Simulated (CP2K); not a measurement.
# Near-edge X-ray absorption of 2-acetylthiazole by TDDFT, part 3 of 3

Aim: the absorption lines of gas-phase 2-acetylthiazole (C K edge), atom by atom, and how they depend on functional, basis and the core-level correction.

CP2K 2026.2; core excitations of 2-acetylthiazole by linear-response TDDFT with core-valence separation.

So far. Step 2 (Relaxing the start structure): The optimisation converged. Bond lengths (Å): C1–C2 1.509, C2–O3 1.233, C2–C4 1.482, C4–N5 1.320, C4–S8 1.744, N5–C6 1.366, C6–C7 1.382, C7–S8 1.708, C–H 1.086 to 1.099. Step 4 (GW2X correction, C K edge): Against PBEh(45%) in aug-cc-pVDZ, the leading lines move by +6.37 eV (C1, to 290.97), +6.25 eV (C2, to 288.04), +4.85 eV (C4, to 286.66), +5.54 eV (C6, to 287.86) and +5.15 eV (C7, to 286.64).

### 6. Full TDDFT, C K edge

Level of this step: core excitations by linear-response TDDFT with core-valence separation, all-electron GAPW, PBEh(45%) (CP2K).

Changed: the Tamm–Dancoff approximation dropped. The orbitals of the earlier run with this functional and basis are copied in, so most of the SCF is skipped.

Input file run.inp:

```
&GLOBAL
  PROJECT mol
  RUN_TYPE ENERGY
  PRINT_LEVEL LOW
  PREFERRED_DIAG_LIBRARY SCALAPACK
&END GLOBAL
&FORCE_EVAL
  &DFT
    BASIS_SET_FILE_NAME EMSL_BASIS_SETS
    POTENTIAL_FILE_NAME POTENTIAL
    AUTO_BASIS RI_XAS MEDIUM
    CHARGE 0
    &MGRID
      CUTOFF 300
      REL_CUTOFF 50
      NGRIDS 5
    &END MGRID
    &QS
      METHOD GAPW
    &END QS
    &POISSON
      PERIODIC NONE
      PSOLVER WAVELET
    &END POISSON
    &SCF
      SCF_GUESS RESTART
      EPS_SCF 1.0E-07
      MAX_SCF 60
    &END SCF
    &XC
      &XC_FUNCTIONAL
        &HYB_GGA_XC_PBEH
          _BETA 0.45
        &END HYB_GGA_XC_PBEH
      &END XC_FUNCTIONAL
      &HF
        FRACTION 0.45
        &MEMORY
          MAX_MEMORY 4800
        &END MEMORY
      &END HF
    &END XC
    &XAS_TDP
      &DONOR_STATES
        DEFINE_EXCITED BY_INDEX
        ATOM_LIST 1 2 4 6 7
        STATE_TYPES 1s 1s 1s 1s 1s
        N_SEARCH 12
        LOCALIZE
      &END DONOR_STATES
      TAMM_DANCOFF F
      N_EXCITED 30
      GRID C 150 200
      &KERNEL
        RI_REGION 3
        &XC_FUNCTIONAL
          &HYB_GGA_XC_PBEH
            _BETA 0.45
          &END HYB_GGA_XC_PBEH
        &END XC_FUNCTIONAL
        &EXACT_EXCHANGE
          FRACTION 0.45
        &END EXACT_EXCHANGE
      &END KERNEL
    &END XAS_TDP
    &LOCALIZE
    &END LOCALIZE
  &END DFT
  &SUBSYS
    &CELL
      ABC 15 15 15
      PERIODIC NONE
    &END CELL
    &TOPOLOGY
      &CENTER_COORDINATES
      &END CENTER_COORDINATES
    &END TOPOLOGY
    &COORD
      C    -2.262330    0.352724    0.396735
      C    -1.223789   -0.740543    0.449516
      O    -1.471790   -1.895556    0.801202
      C     0.156871   -0.373609    0.056929
      N     0.551152    0.821722   -0.339982
      C     1.888124    0.814844   -0.620141
      C     2.523936   -0.398161   -0.436145
      S     1.415939   -1.579254    0.106875
      H    -3.234277   -0.055335    0.689391
      H    -1.976293    1.176547    1.065912
      H    -2.311428    0.783224   -0.613027
      H     2.371950    1.727752   -0.962089
      H     3.571937   -0.634354   -0.595178
    &END COORD
    &KIND C
      BASIS_SET aug-cc-pVDZ
      POTENTIAL ALL
    &END KIND
    &KIND O
      BASIS_SET aug-cc-pVDZ
      POTENTIAL ALL
    &END KIND
    &KIND N
      BASIS_SET aug-cc-pVDZ
      POTENTIAL ALL
    &END KIND
    &KIND S
      BASIS_SET aug-cc-pVDZ
      POTENTIAL ALL
    &END KIND
    &KIND H
      BASIS_SET aug-cc-pVDZ
      POTENTIAL ALL
    &END KIND
  &END SUBSYS
&END FORCE_EVAL
```

Run with:

```sh
> OMP_NUM_THREADS=2 cp2k.psmp -i run.inp -o run.out
```

Numbers of over 12 decimals in the logs are rounded to 6 here.

Log:

```text
 [... SCF ...]
 Total energy:                                              -721.283907
 [...]
  # Start of calculations for donor state of type 1s for atom   4 of kind C
    The following localized MO(s) have been associated with the donor state(s)
    based on the overlap with the components of a minimal STO basis:
                                             Spin   MO index     overlap(sum)
                                                1          5          0.99035
[...]
Mulliken population analysis retricted to the associated MO(s) yields:
                                                  Spin  MO index     charge
                                                     1         4      0.992
    Calculations done:
    First singlet XAS excitation energy (eV):                281.783439
  !===========================================================================!
  !     End of TDDFPT driven X-rays absorption spectroscopy calculations      !
  !===========================================================================!
 ENERGY| Total FORCE_EVAL ( QS ) energy [hartree]           -721.283907
```

The job ended after 71 s (2 threads of Arm Neoverse V1, shared host; peak memory 3.2 GiB).

Against PBEh(45%) in aug-cc-pVDZ, the leading lines move by 0.00 eV (C1, to 284.60), -0.01 eV (C2, to 281.78), -0.01 eV (C4, to 281.80), 0.00 eV (C6, to 282.32) and 0.00 eV (C7, to 281.49).

### 7. Another input, C K edge

In this try the input is made faulty on purpose, to show what that does.

Input file run.inp:

```
&GLOBAL
  PROJECT mol
  RUN_TYPE ENERGY
  PRINT_LEVEL LOW
  PREFERRED_DIAG_LIBRARY SCALAPACK
&END GLOBAL
&FORCE_EVAL
  &DFT
    BASIS_SET_FILE_NAME EMSL_BASIS_SETS
    POTENTIAL_FILE_NAME POTENTIAL
    AUTO_BASIS RI_XAS MEDIUM
    CHARGE 0
    &MGRID
      CUTOFF 60
      REL_CUTOFF 50
      NGRIDS 5
    &END MGRID
    &QS
      METHOD GAPW
    &END QS
    &POISSON
      PERIODIC NONE
      PSOLVER WAVELET
    &END POISSON
    &SCF
      SCF_GUESS ATOMIC
      EPS_SCF 1.0E-07
      MAX_SCF 60
    &END SCF
    &XC
      &XC_FUNCTIONAL
        &HYB_GGA_XC_PBEH
          _BETA 0.45
        &END HYB_GGA_XC_PBEH
      &END XC_FUNCTIONAL
      &HF
        FRACTION 0.45
        &MEMORY
          MAX_MEMORY 4800
        &END MEMORY
      &END HF
    &END XC
    &XAS_TDP
      &DONOR_STATES
        DEFINE_EXCITED BY_INDEX
        ATOM_LIST 1 2 4 6 7
        STATE_TYPES 1s 1s 1s 1s 1s
        N_SEARCH 12
        LOCALIZE
      &END DONOR_STATES
      TAMM_DANCOFF T
      N_EXCITED 30
      GRID C 150 200
      &KERNEL
        RI_REGION 3
        &XC_FUNCTIONAL
          &HYB_GGA_XC_PBEH
            _BETA 0.45
          &END HYB_GGA_XC_PBEH
        &END XC_FUNCTIONAL
        &EXACT_EXCHANGE
          FRACTION 0.45
        &END EXACT_EXCHANGE
      &END KERNEL
    &END XAS_TDP
    &LOCALIZE
    &END LOCALIZE
  &END DFT
  &SUBSYS
    &CELL
      ABC 15 15 15
      PERIODIC NONE
    &END CELL
    &TOPOLOGY
      &CENTER_COORDINATES
      &END CENTER_COORDINATES
    &END TOPOLOGY
    &COORD
      C    -2.262330    0.352724    0.396735
      C    -1.223789   -0.740543    0.449516
      O    -1.471790   -1.895556    0.801202
      C     0.156871   -0.373609    0.056929
      N     0.551152    0.821722   -0.339982
      C     1.888124    0.814844   -0.620141
      C     2.523936   -0.398161   -0.436145
      S     1.415939   -1.579254    0.106875
      H    -3.234277   -0.055335    0.689391
      H    -1.976293    1.176547    1.065912
      H    -2.311428    0.783224   -0.613027
      H     2.371950    1.727752   -0.962089
      H     3.571937   -0.634354   -0.595178
    &END COORD
    &KIND C
      BASIS_SET aug-cc-pVDZ
      POTENTIAL ALL
    &END KIND
    &KIND O
      BASIS_SET aug-cc-pVDZ
      POTENTIAL ALL
    &END KIND
    &KIND N
      BASIS_SET aug-cc-pVDZ
      POTENTIAL ALL
    &END KIND
    &KIND S
      BASIS_SET aug-cc-pVDZ
      POTENTIAL ALL
    &END KIND
    &KIND H
      BASIS_SET aug-cc-pVDZ
      POTENTIAL ALL
    &END KIND
  &END SUBSYS
&END FORCE_EVAL
```

Log:

```text
 [... SCF ...]
 Total energy:                                              -717.686794
 [...]
  # Start of calculations for donor state of type 1s for atom   4 of kind C
    The following localized MO(s) have been associated with the donor state(s)
    based on the overlap with the components of a minimal STO basis:
                                             Spin   MO index     overlap(sum)
                                                1          5          1.01509
[...]
Mulliken population analysis retricted to the associated MO(s) yields:
                                                  Spin  MO index     charge
                                                     1         4      0.966
    Calculations done:
    First singlet XAS excitation energy (eV):                287.663014
  !===========================================================================!
  !     End of TDDFPT driven X-rays absorption spectroscopy calculations      !
  !===========================================================================!
 ENERGY| Total FORCE_EVAL ( QS ) energy [hartree]           -717.686794
```

Run time: 1.9 min. Hardware: 2 threads; peak memory 2.2 GiB.

The input has a fault: the plane-wave cutoff is far too low. Against PBEh(45%) in aug-cc-pVDZ, the leading lines move by -1.13 eV (C1, to 283.47), +5.87 eV (C2, to 287.66), +6.55 eV (C4, to 288.36), -1.40 eV (C6, to 280.92) and -9.84 eV (C7, to 271.65). The next line of C1 over the strength cut lies 0.54 eV higher, against 0.32.

```csv
atom,energy (eV),states,"strength, one atom"
C1 (bonded to C and 3 H),283.16,1,0.0059
,283.47,1,0.0132
,284.01,1,0.0179
,284.11,1,0.0114
C2 (bonded to 2 C and O),287.66,1,0.0636
,292.67,1,0.0118
,293.78,1,0.0025
,294.03,1,0.0036
"C4 (bonded to C, N and S)",288.36,1,0.0338
,291.44,1,0.0456
,291.84,1,0.0236
,293.15,1,0.0027
"C6 (bonded to C, N and H)",280.92,1,0.0342
,281.71,1,0.0222
,283.85,1,0.0156
,284.48,1,0.0089
"C7 (bonded to C, S and H)",271.65,1,0.0485
,275.03,1,0.0060
,275.13,1,0.0284
,275.64,1,0.0189
```

### 8. The C K edge level by level

```csv
level,exact exchange (%),C1 (eV),C2 (eV),C4 (eV),C6 (eV),C7 (eV)
PBEh(45%),45,284.60*,281.79,281.81,282.32,281.49
PBEh(45%) + GW2X,45,290.97*,288.04,286.66,287.86,286.64
```

Leading lines; a star marks one with a weaker line over the strength cut below it.

### 9. Results

| Property | Result |
| --- | --- |
| C 1s ionisation energy, PBEh(45%) + GW2X | C1 292.51, C2 295.29, C4 293.04, C6 292.90 and C7 292.62 eV |
| C K edge, leading lines, PBEh(45%) + GW2X | C1 290.97 eV, C2 288.04 eV, C4 286.66 eV, C6 287.86 eV and C7 286.64 eV |

At PBEh(45%) + GW2X the leading lines run from C7 (bonded to C, S and H) to C1 (bonded to C and 3 H) over 4.33 eV. Lines are vertical, at one geometry, with no vibrational structure. GW2X ionisation energies and lines can be off by 1 to 2 eV either way, and a good line position may hide errors that cancel. These values hold no scalar relativity, about 0.1 eV for C 1s. Rydberg lines, and the discretised continuum above threshold, depend on the basis and the box.

[Banner, clock and machine lines of the logs are left out without a mark of their own.]

[Logs are printed without paths, hosts, clocks, repeated set-up lines and the standing remarks that a program may print on its own settings, such as how far it seeks lower states.]

[Hosts, paths, dates, database ids (printed as entryN), source tags and the programs' standing remarks are cut or masked in the printed files.]
